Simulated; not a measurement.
Computed results, one entry a study.

KRuCl6, from a guessed structure to a relaxed one. The structure is trigonal, space group R-3m (No. 166). The conventional cell has a = 9.011 Å, b = 9.011 Å, c = 8.313 Å, α = 90.00°, β = 90.00°, γ = 120.00°. Nearest to Ru lie 6 Cl at 2.29 Å. Nearest to K lie 12 Cl at 3.34 to 3.39 Å. Cl has 1 Ru at 2.29 Å and 2 K at 3.34 to 3.39 Å nearest. Farther neighbours and most contacts between anions are not listed. The calculation used DFT, PBEsol, plane-wave PAW, files of the set soft_1, scalar-relativistic, no spin, cell and ions relaxed at zero pressure; PAW set soft_1 (and 1 further level or step), with cutoff 420 eV, 5×5×5 k-mesh, Fermi-Dirac occupations, smearing width 0.05 eV, PAW set soft 1 in one of its runs. The space group, relaxed is R-3m and the conventional cell is a = 9.011, b = 9.011, c = 8.313 Å; α = 90.0°, β = 90.0°, γ = 120.0°. The volume per atom is 24.36 Å³ (guess 30.20). It took 2 runs, 42 s in all on 4 threads of Arm Neoverse V1, shared host (the runs of this entry). KRuCl6 relaxes to R-3m with a = 9.011, b = 9.011 and c = 8.313 Å. The guessed volume was 24 % too large. This run has no spin polarisation although its electron count is odd. Bands cross the Fermi level, so it is a metal or semimetal at this level. The electron count is odd, which forces that without spin polarisation or a larger cell. The runs have no spin, and magnetism wasn't tested.

```
Ru K Cl
1.0
     4.50528    2.60113    2.77110
    -4.50528    2.60113    2.77110
     0.00000   -5.20225    2.77110
Ru K Cl
1 1 6
Direct
  0.00000 0.00000 0.00000
  0.50000 0.50000 0.50000
  0.92046 0.27857 0.27857
  0.07954 0.72143 0.72143
  0.72143 0.72143 0.07954
  0.72143 0.07954 0.72143
  0.27857 0.92046 0.27857
  0.27857 0.27857 0.92046
```

[Logs are printed without paths, hosts, clocks, repeated set-up lines and the standing remarks that a program may print on its own settings, such as how far it seeks lower states.]

[Hosts, paths, dates, database ids (printed as entryN), source tags and the programs' standing remarks are cut or masked in the printed files.]
